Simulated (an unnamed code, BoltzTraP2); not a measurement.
**Strain and the band edges of Ag3TeF (invented, antiperovskite type)**

What does a small strain do to the gap and valleys of Ag3TeF (invented, antiperovskite type)? The cell was relaxed beforehand at this level; its volume lies 54.9 % under that of the starting entry.

Program: the unnamed code. Level of theory: DFT PBEsol, scalar-relativistic, plane waves, PAW. Results are calculated unless marked as measured.

## 1. Starting point

Symmetry: Pm-3m, No. 221, cubic system. Conventional cell: a = 5.154 Å, b = 5.154 Å, c = 5.154 Å, α = 90.00°, β = 90.00°, γ = 90.00°. F has 12 Ag at 3.64 Å nearest. Te has 6 Ag at 2.58 Å nearest. Ag has 2 Te at 2.58 Å nearest. Farther neighbours and most contacts between anions are not listed.

## 2. Tighter thresholds

The runs that follow take small differences, which need a base closer to rest than an ordinary relaxation gives.

Contents of input.yaml:

```yaml
crystal:
  lattice:
    - [5.1538550481, 0.0, 0.0]
    - [0.0, 5.1538550481, 0.0]
    - [0.0, 0.0, 5.1538550481]
  atoms:
    - { symbol: F, position: [0.0, 0.0, 0.0] }
    - { symbol: Te, position: [0.5, 0.5, 0.5] }
    - { symbol: Ag, position: [0.5, 0.5, 0.0] }
    - { symbol: Ag, position: [0.5, 0.0, 0.5] }
    - { symbol: Ag, position: [0.0, 0.5, 0.5] }
kpoints:
  mp_grid: { grid: [6, 6, 6] }
hamiltonian:
  xc: pbesol
scf:
  occupations: { method: fixed }
output:
  forces: true
  stress: true
  eigenvalues: true
relax:
  adjacent_minimum: "off"
  f_tol: 0.001
  max_steps: 60
  cell: { stress_tol: 0.01 }
```

Launch:

```sh
$ dft run input.yaml --threads 4 --pin off --max-ram 9216MiB --backend cpu --events-out ev --progress --plain --runs-dir out
```

Numbers of over 12 decimals in the logs are rounded to 6 here.

The program printed:

```text
Engine: dft, x86_64-unknown-linux-gnu
Pseudopotentials: kind: paw
Pseudopotential: F, paw, valence charge 7, recommended cutoff 420 eV (normal), F.paw
Pseudopotential: Te, paw, valence charge 16, recommended cutoff 420 eV (normal), Te.paw
Pseudopotential: Ag, paw, valence charge 19, recommended cutoff 420 eV (normal), Ag.paw
Functional definition: PBEsol
  exchange = pbesol_x
[...]
cell:  # Å, volume = 136.8978 Å³
    - [5.1538550481, 0.0, 0.0]
    - [0.0, 5.1538550481, 0.0]
    - [0.0, 0.0, 5.1538550481]
  atoms:
    - { symbol: F, position: [0.0, 0.0, 0.0] }
    - { symbol: Te, position: [0.5, 0.5, 0.5] }
    - { symbol: Ag, position: [0.5, 0.5, 0.0] }
    - { symbol: Ag, position: [0.5, 0.0, 0.5] }
    - { symbol: Ag, position: [0.0, 0.5, 0.5] }
[key lines of the parts left out:]
SCF converged after 7 iterations
Free energy (F): -30265.404977 eV
Fermi energy:    6.186472 eV
P = ⅓ Tr σ = -0.0050 GPa (-0.050 kbar)
```

Elapsed: 1.5 s, on 4 threads of AMD EPYC 9R45, shared host; peak memory 0.59 GiB; 5.2 s of CPU time.

Little changed from the start: no atom moved by 0.005 Å and no cell edge by 0.1 %.

Numbers from this step:

```
free energy                         : -30265.4050 eV
pressure                            : -0.004992 GPa
energy per atom                     : -6053.0810 eV
volume per atom                     : 27.38 Å³
VBM k                               : 0, -0.5, -0.5
CBM k                               : 0, 0, 0
gap on the ground-state mesh        : 1.482 eV
direct gap on the ground-state mesh : 1.690 eV
```

## 3. Curvature at the band edges

The curvature is taken from levels at small steps around each extremum, in 13 directions and at two step lengths.

input.yaml, the sections that differ from step 2:

```yaml
scf:
  occupations: { method: gaussian, width: 0.01 }
  n_extra_bands: 11
output:
  eigenvalues: true
  eigenstates:
    kpoints:
      - [0.0, 0.0, 0.0]
      - [0.006562092, 0.0, 0.0]
      - [0.0, 0.006562092, 0.0]
      - [0.0, 0.0, 0.006562092]
      - [0.0046401, 0.0046401, 0.0]
      - [0.0046401, -0.0046401, 0.0]
      - [0.0046401, 0.0, 0.0046401]
      - [0.0046401, 0.0, -0.0046401]
      [... 204 more points cut here ...]
checkpoint:
  read: start.run
  write: ck
  compress: false
  write_wavefunctions: false
  write_every: 100000
# crystal, kpoints, hamiltonian: as in step 2
# relax: removed
```

The program printed:

```text
Warning: checkpoint.read: basis.xc_grid differs: saved 2, current 1 (points along each axis for each point of the dense box; where the key is left out runs that use forces, runs that use the stress, dielectric runs by a finite field, finite-displacement phonons, runs of phonons.displacement_patterns under a GGA or a meta-GGA, phonons by method: dfpt, dielectric runs by the response, runs on support functions, runs on [...]
[...]
--- Band table (eV; the first three rows and the last of 20) ---
  k-point 0: bands = [... 36 lower, 3.3384, 5.9792, 5.9792, 5.9792, 7.6688, 8.3465, 8.3465, 13.1980, ... 7 higher]
  k-point 1: bands = [... 36 lower, 3.7202, 5.9209, 5.9852, 5.9852, 7.9404, 8.3889, 8.9309, 12.8546, ... 7 higher]
  k-point 2: bands = [... 36 lower, 4.2167, 5.8250, 5.9910, 5.9910, 8.0692, 8.4846, 10.6899, 12.1004, ... 7 higher]
  k-point 19: bands = [... 36 lower, 5.2822, 5.7061, 5.7061, 5.7061, 9.0781, 9.0781, 9.0781, 13.6140, ... 7 higher]
[key lines of the parts left out:]
SCF converged after 3 iterations
Free energy (F): -30265.405040 eV
Fermi energy:    6.927728 eV
```

The job ended after 4.2 s (4 threads; peak memory 0.98 GiB).

Numbers from this step:

```yaml
gap: 1.482 eV
least_direct_gap_at_the_extrema: 1.690 eV
```

Principal masses from central differences at 0.008 and 0.03 1/Å; none where several bands meet, where no mass tensor could be fitted or where the gap at the point is too small for a parabola. Band extrema:

```csv
band,point,k1,k2,k3,valleys in the zone,degeneracy,E - E_VBM (eV),direct gap there (eV),m1 (m_e),m2 (m_e),m3 (m_e),DOS mass of one valley (m_e),conductivity mass (m_e),non-parabolicity (1/eV)
conduction,Γ,0,0,0,1,1,1.482,1.69,0.299,0.299,0.299,0.299,0.299,-
conduction,M,0,-0.5,-0.5,3,1,1.853,1.853,0.152,1.9,1.9,0.82,0.394,-
valence,M,0,-0.5,-0.5,3,2,0,1.853,-,-,-,-,-,-
valence,Γ-R 0.62,0.3124,0.3124,0.3124,8,1,-0.0485,3.703,1.19,17.3,17.3,7.08,3.15,-
```

The refined gap is 1.482 eV, within a few meV of the value on the ground-state mesh. Spin–orbit coupling is left out, and with these heavy atoms it can move the edges and change the masses.

## 4. Strained cell: uniform, +0.5 %

Uniform scaling of the cell gives the volume potentials and the stiffness against it.

The cell differs from the one that the last finished run ended in (a 5.154 → 5.180 Å, b 5.154 → 5.180 Å, c 5.154 → 5.180 Å).

Contents of input.yaml:

```yaml
crystal:
  lattice:
    - [5.1796243233, 0.0, 0.0]
    - [0.0, 5.1796243233, 0.0]
    - [0.0, 0.0, 5.1796243233]
  atoms:
    - { symbol: F, position: [0.0, 0.0, 0.0] }
    - { symbol: Te, position: [0.5, 0.5, 0.5] }
    - { symbol: Ag, position: [0.5, 0.5, 0.0] }
    - { symbol: Ag, position: [0.5, 0.0, 0.5] }
    - { symbol: Ag, position: [0.0, 0.5, 0.5] }
kpoints:
  mp_grid: { grid: [4, 4, 4] }
hamiltonian:
  xc: pbesol
scf:
  occupations: { method: gaussian, width: 0.01 }
  n_extra_bands: 8
output:
  forces: true
  stress: true
  eigenvalues: true
  eigenstates:
    kpoints:
      - [0.0, 0.0, 0.0]
      - [0.0, 0.5, 0.5]
      - [0.5, 0.0, 0.5]
      - [0.5, 0.5, 0.0]
      - [0.0, 0.5, 0.5]
      - [0.5, 0.0, 0.5]
      - [0.5, 0.5, 0.0]
  write_potential: true
  volumetric_format: npy
```

The program printed:

```text
[...]
Crystal: 5 atoms, lattice volume = 138.962 Å³
Basis set: ecut = 420 eV, 2721 PW (Γ), exchange–correlation on 72×72×72 points (8 copies of the dense FFT grid, shifted against one another)
Bands: 48, of which v1, the nominal top of the filled ones, is band 40 counted from 1 (39 counted from 0)
Symmetry: 48 space group operations
[...]
k-points: 10 of 64
[...]
k-point 0: bands = [... 36 lower, 3.1695, 5.8171, 5.8171, 5.8171, 7.4256, 8.1347, 8.1347, 12.9747, ... 4 higher]
  k-point 1: bands = [... 36 lower, 3.8252, 5.7063, 5.8263, 5.8263, 7.7942, 8.2211, 9.5111, 12.2456, ... 4 higher]
  k-point 2: bands = [... 36 lower, 4.2561, 5.6131, 5.8263, 5.8263, 7.8791, 8.3230, 11.3773, 11.5729, ... 4 higher]
  k-point 9: bands = [... 36 lower, 5.0910, 5.5546, 5.5546, 5.5546, 8.9094, 8.9094, 8.9094, 13.3152, ... 4 higher]
[key lines of the parts left out:]
SCF converged after 8 iterations
Free energy (F): -30265.402420 eV
Fermi energy:    6.719022 eV
P = ⅓ Tr σ = -0.5768 GPa (-5.768 kbar)
```

Run time: 0.7 s. Hardware: 4 threads; peak memory 0.51 GiB; 2.3 s of CPU time.

A gap read on the k-mesh alone can miss the band edges.

From the run's Fermi level; bands 1 to 40 are filled. Levels at the listed points:

```csv
k1,k2,k3,band 38 (eV),band 39 (eV),band 40 (eV),band 41 (eV),band 42 (eV),band 43 (eV)
0,0,0,-0.902,-0.902,-0.902,0.7066,1.416,1.416
0,0.5,0.5,-0.8375,-0.7067,-0.7067,1.109,1.572,4.768
0.5,0,0.5,-0.8375,-0.7067,-0.7067,1.109,1.572,4.768
0.5,0.5,0,-0.8375,-0.7067,-0.7067,1.109,1.572,4.768
0,0.5,0.5,-0.8375,-0.7067,-0.7067,1.109,1.572,4.768
0.5,0,0.5,-0.8375,-0.7067,-0.7067,1.109,1.572,4.768
0.5,0.5,0,-0.8375,-0.7067,-0.7067,1.109,1.572,4.768
```

The pressure is -0.58 GPa.

## 5. Strained cell: uniform, -0.5 %

The opposite sign, so that central differences cancel the even orders.

The cell differs from the one that the last finished run ended in (a 5.180 → 5.128 Å, b 5.180 → 5.128 Å, c 5.180 → 5.128 Å).

input.yaml: that of step 4 with these lines changed.

```diff
@@ -2,5 +2,5 @@
   lattice:
-    - [5.1796243233, 0.0, 0.0]
-    - [0.0, 5.1796243233, 0.0]
-    - [0.0, 0.0, 5.1796243233]
+    - [5.1280857729, 0.0, 0.0]
+    - [0.0, 5.1280857729, 0.0]
+    - [0.0, 0.0, 5.1280857729]
   atoms:
```

The program printed:

```text
[...]
Crystal: 5 atoms, lattice volume = 134.855 Å³
Basis set: ecut = 420 eV, 2601 PW (Γ), exchange–correlation on 72×72×72 points (8 copies of the dense FFT grid, shifted against one another)
Bands: 48, of which v1, the nominal top of the filled ones, is band 40 counted from 1 (39 counted from 0)
Symmetry: 48 space group operations
[...]
k-points: 10 of 64
[...]
k-point 0: bands = [... 36 lower, 3.5126, 6.1239, 6.1239, 6.1239, 7.9233, 8.5661, 8.5661, 13.4269, ... 4 higher]
  k-point 1: bands = [... 36 lower, 4.1647, 6.0209, 6.1344, 6.1344, 8.2606, 8.6564, 9.9904, 12.6774, ... 4 higher]
  k-point 2: bands = [... 36 lower, 4.6161, 5.9335, 6.1343, 6.1343, 8.3334, 8.7640, 11.8519, 11.9876, ... 4 higher]
  k-point 9: bands = [... 36 lower, 5.4818, 5.8405, 5.8405, 5.8405, 9.2485, 9.2485, 9.2485, 13.9268, ... 4 higher]
[key lines of the parts left out:]
SCF converged after 8 iterations
Free energy (F): -30265.402034 eV
Fermi energy:    7.135020 eV
P = ⅓ Tr σ = 0.6509 GPa (6.509 kbar)
```

It took 0.69 s on 4 threads; peak memory 0.53 GiB; 2.2 s of CPU time.

From the run's Fermi level; bands 1 to 40 are filled. Levels at the listed points:

```csv
k1,k2,k3,band 38 (eV),band 39 (eV),band 40 (eV),band 41 (eV),band 42 (eV),band 43 (eV)
0,0,0,-1.011,-1.011,-1.011,0.7883,1.431,1.431
0,0.5,0.5,-0.9411,-0.7884,-0.7884,1.125,1.466,4.754
0.5,0,0.5,-0.9411,-0.7884,-0.7884,1.125,1.466,4.754
0.5,0.5,0,-0.9411,-0.7884,-0.7884,1.125,1.466,4.754
0,0.5,0.5,-0.9411,-0.7884,-0.7884,1.125,1.466,4.754
0.5,0,0.5,-0.9411,-0.7884,-0.7884,1.125,1.466,4.754
0.5,0.5,0,-0.9411,-0.7884,-0.7884,1.125,1.466,4.754
```

The pressure is 0.65 GPa.

The run ends at a pressure of 0.65 GPa.

## 6. Strained cell: along z, +0.5 %

A stretch along z lowers the symmetry: it can split degenerate edges and shift valleys on the z axis against those on x and y.

The cell differs from the one that the last finished run ended in (a 5.128 → 5.154 Å, b 5.128 → 5.154 Å, c 5.128 → 5.180 Å).

input.yaml: that of step 5 with these lines changed.

```diff
@@ -2,5 +2,5 @@
   lattice:
-    - [5.1280857729, 0.0, 0.0]
-    - [0.0, 5.1280857729, 0.0]
-    - [0.0, 0.0, 5.1280857729]
+    - [5.1538550481, 0.0, 0.0]
+    - [0.0, 5.1538550481, 0.0]
+    - [0.0, 0.0, 5.1796243233]
   atoms:
```

The program printed:

```text
[...]
Crystal: 5 atoms, lattice volume = 137.582 Å³
Basis set: ecut = 420 eV, 2721 PW (Γ), exchange–correlation on 72×72×72 points (8 copies of the dense FFT grid, shifted against one another)
Bands: 48, of which v1, the nominal top of the filled ones, is band 40 counted from 1 (39 counted from 0)
Symmetry: 16 space group operations
[...]
k-points: 18 of 64
[...]
k-point 0: bands = [... 36 lower, 3.2827, 5.9178, 5.9179, 5.9179, 7.5887, 8.2638, 8.2895, 13.1108, ... 4 higher]
  k-point 1: bands = [... 36 lower, 3.9314, 5.8116, 5.9272, 5.9272, 7.9533, 8.3748, 9.6302, 12.4022, ... 4 higher]
  k-point 2: bands = [... 36 lower, 4.3616, 5.7221, 5.9270, 5.9270, 8.0333, 8.4752, 11.5158, 11.7328, ... 4 higher]
  k-point 17: bands = [... 36 lower, 5.2306, 5.6490, 5.6490, 5.6498, 8.9986, 9.0321, 9.0321, 13.4490, ... 4 higher]
[key lines of the parts left out:]
SCF converged after 8 iterations
Free energy (F): -30265.404995 eV
Fermi energy:    6.857255 eV
P = ⅓ Tr σ = -0.1872 GPa (-1.872 kbar)
```

Elapsed: 0.91 s, on 4 threads; peak memory 0.57 GiB; 3.1 s of CPU time.

From the run's Fermi level; bands 1 to 40 are filled. Levels at the listed points:

```csv
k1,k2,k3,band 38 (eV),band 39 (eV),band 40 (eV),band 41 (eV),band 42 (eV),band 43 (eV)
0,0,0,-0.9394,-0.9394,-0.9394,0.7314,1.407,1.432
0,0.5,0.5,-0.8726,-0.7366,-0.7315,1.12,1.544,4.763
0.5,0,0.5,-0.8726,-0.7366,-0.7315,1.12,1.544,4.763
0.5,0.5,0,-0.8738,-0.7375,-0.7375,1.1,1.519,4.737
0,0.5,0.5,-0.8726,-0.7366,-0.7315,1.12,1.544,4.763
0.5,0,0.5,-0.8726,-0.7366,-0.7315,1.12,1.544,4.763
0.5,0.5,0,-0.8738,-0.7375,-0.7375,1.1,1.519,4.737
```

At this level the gap is 1.46 eV on the k-mesh of the self-consistent run, which can miss the band edges.

## 7. Strained cell: along z, -0.5 %

The same strain reversed: the difference of the two runs gives the linear term.

The cell differs from the one that the last finished run ended in (c 5.180 → 5.128 Å).

input.yaml: that of step 6 with these lines changed.

```diff
@@ -4,3 +4,3 @@
     - [0.0, 5.1538550481, 0.0]
-    - [0.0, 0.0, 5.1796243233]
+    - [0.0, 0.0, 5.1280857729]
   atoms:
```

The program printed:

```text
[...]
Crystal: 5 atoms, lattice volume = 136.213 Å³
Basis set: ecut = 420 eV, 2673 PW (Γ), exchange–correlation on 72×72×72 points (8 copies of the dense FFT grid, shifted against one another)
Bands: 48, of which v1, the nominal top of the filled ones, is band 40 counted from 1 (39 counted from 0)
Symmetry: 16 space group operations
[...]
k-points: 18 of 64
[...]
k-point 0: bands = [... 36 lower, 3.3972, 6.0201, 6.0201, 6.0205, 7.7547, 8.4070, 8.4341, 13.2679, ... 4 higher]
  k-point 1: bands = [... 36 lower, 4.0553, 5.9129, 6.0310, 6.0310, 8.0969, 8.4987, 9.8679, 12.5171, ... 4 higher]
  k-point 2: bands = [... 36 lower, 4.5073, 5.8215, 6.0312, 6.0312, 8.1747, 8.6078, 11.7080, 11.8239, ... 4 higher]
  k-point 17: bands = [... 36 lower, 5.3555, 5.7437, 5.7447, 5.7447, 9.1227, 9.1227, 9.1564, 13.6863, ... 4 higher]
[key lines of the parts left out:]
SCF converged after 7 iterations
Free energy (F): -30265.404812 eV
Fermi energy:    6.995244 eV
P = ⅓ Tr σ = 0.2217 GPa (2.217 kbar)
```

Run time: 0.9 s. Hardware: 4 threads; peak memory 0.57 GiB; 3 s of CPU time.

From the run's Fermi level; bands 1 to 40 are filled. Levels at the listed points:

```csv
k1,k2,k3,band 38 (eV),band 39 (eV),band 40 (eV),band 41 (eV),band 42 (eV),band 43 (eV)
0,0,0,-0.9752,-0.9752,-0.9747,0.7595,1.412,1.439
0,0.5,0.5,-0.9073,-0.7657,-0.7603,1.112,1.493,4.734
0.5,0,0.5,-0.9073,-0.7657,-0.7603,1.112,1.493,4.734
0.5,0.5,0,-0.9061,-0.7595,-0.7595,1.133,1.518,4.783
0,0.5,0.5,-0.9073,-0.7657,-0.7603,1.112,1.493,4.734
0.5,0,0.5,-0.9073,-0.7657,-0.7603,1.112,1.493,4.734
0.5,0.5,0,-0.9061,-0.7595,-0.7595,1.133,1.518,4.783
```

The run ends at a pressure of 0.22 GPa.

## 8. Strained cell: shear along [111], +0.5 %

A shear along [111] gives the trigonal potential and C44.

The cell differs from the one that the last finished run ended in (c 5.128 → 5.154 Å, α 90.0 → 89.4°, β 90.0 → 89.4°, γ 90.0 → 89.4°).

input.yaml: that of step 7 with these lines changed.

```diff
@@ -2,5 +2,5 @@
   lattice:
-    - [5.1538550481, 0.0, 0.0]
-    - [0.0, 5.1538550481, 0.0]
-    - [0.0, 0.0, 5.1280857729]
+    - [5.1538550481, 0.0257692752, 0.0257692752]
+    - [0.0257692752, 5.1538550481, 0.0257692752]
+    - [0.0257692752, 0.0257692752, 5.1538550481]
   atoms:
```

The program printed:

```text
[...]
Crystal: 5 atoms, lattice volume = 136.888 Å³
Basis set: ecut = 420 eV, 2675 PW (Γ), exchange–correlation on 72×72×72 points (8 copies of the dense FFT grid, shifted against one another)
Bands: 48, of which v1, the nominal top of the filled ones, is band 40 counted from 1 (39 counted from 0)
Symmetry: 12 space group operations
[...]
k-points: 13 of 64
[...]
k-point 0: bands = [... 36 lower, 3.3407, 5.9690, 5.9690, 5.9695, 7.6715, 8.3500, 8.3500, 13.0892, ... 4 higher]
  k-point 1: bands = [... 36 lower, 4.0032, 5.8622, 5.9772, 5.9808, 8.0252, 8.4381, 9.7491, 12.4377, ... 4 higher]
  k-point 2: bands = [... 36 lower, 4.4453, 5.7719, 5.9748, 5.9829, 8.1035, 8.5424, 11.6129, 11.7689, ... 4 higher]
  k-point 12: bands = [... 36 lower, 5.3054, 5.6956, 5.6956, 5.6988, 9.0198, 9.1076, 9.1076, 13.5858, ... 4 higher]
[key lines of the parts left out:]
SCF converged after 8 iterations
Free energy (F): -30265.406907 eV
Fermi energy:    6.925078 eV
P = ⅓ Tr σ = 0.0083 GPa (0.083 kbar)
```

Elapsed: 0.78 s, on 4 threads; peak memory 0.56 GiB.

From the run's Fermi level; bands 1 to 40 are filled. Levels at the listed points:

```csv
k1,k2,k3,band 38 (eV),band 39 (eV),band 40 (eV),band 41 (eV),band 42 (eV),band 43 (eV)
0,0,0,-0.9561,-0.9561,-0.9555,0.7465,1.425,1.425
0,0.5,0.5,-0.8889,-0.7472,-0.7465,1.116,1.52,4.735
0.5,0,0.5,-0.8889,-0.7472,-0.7465,1.116,1.52,4.735
0.5,0.5,0,-0.8889,-0.7472,-0.7465,1.116,1.52,4.735
0,0.5,0.5,-0.8889,-0.7472,-0.7465,1.116,1.52,4.735
0.5,0,0.5,-0.8889,-0.7472,-0.7465,1.116,1.52,4.735
0.5,0.5,0,-0.8889,-0.7472,-0.7465,1.116,1.52,4.735
```

The run ends at a pressure of 0.01 GPa.

(Continued in part 2 of 2.)

[Launcher and loader lines and one remark on files are left out of these logs.]

[Logs are printed without paths, hosts, clocks, repeated set-up lines and the standing remarks that a program may print on its own settings, such as how far it seeks lower states.]

[Hosts, paths, dates, database ids (printed as entryN), source tags and the programs' standing remarks are cut or masked in the printed files.]
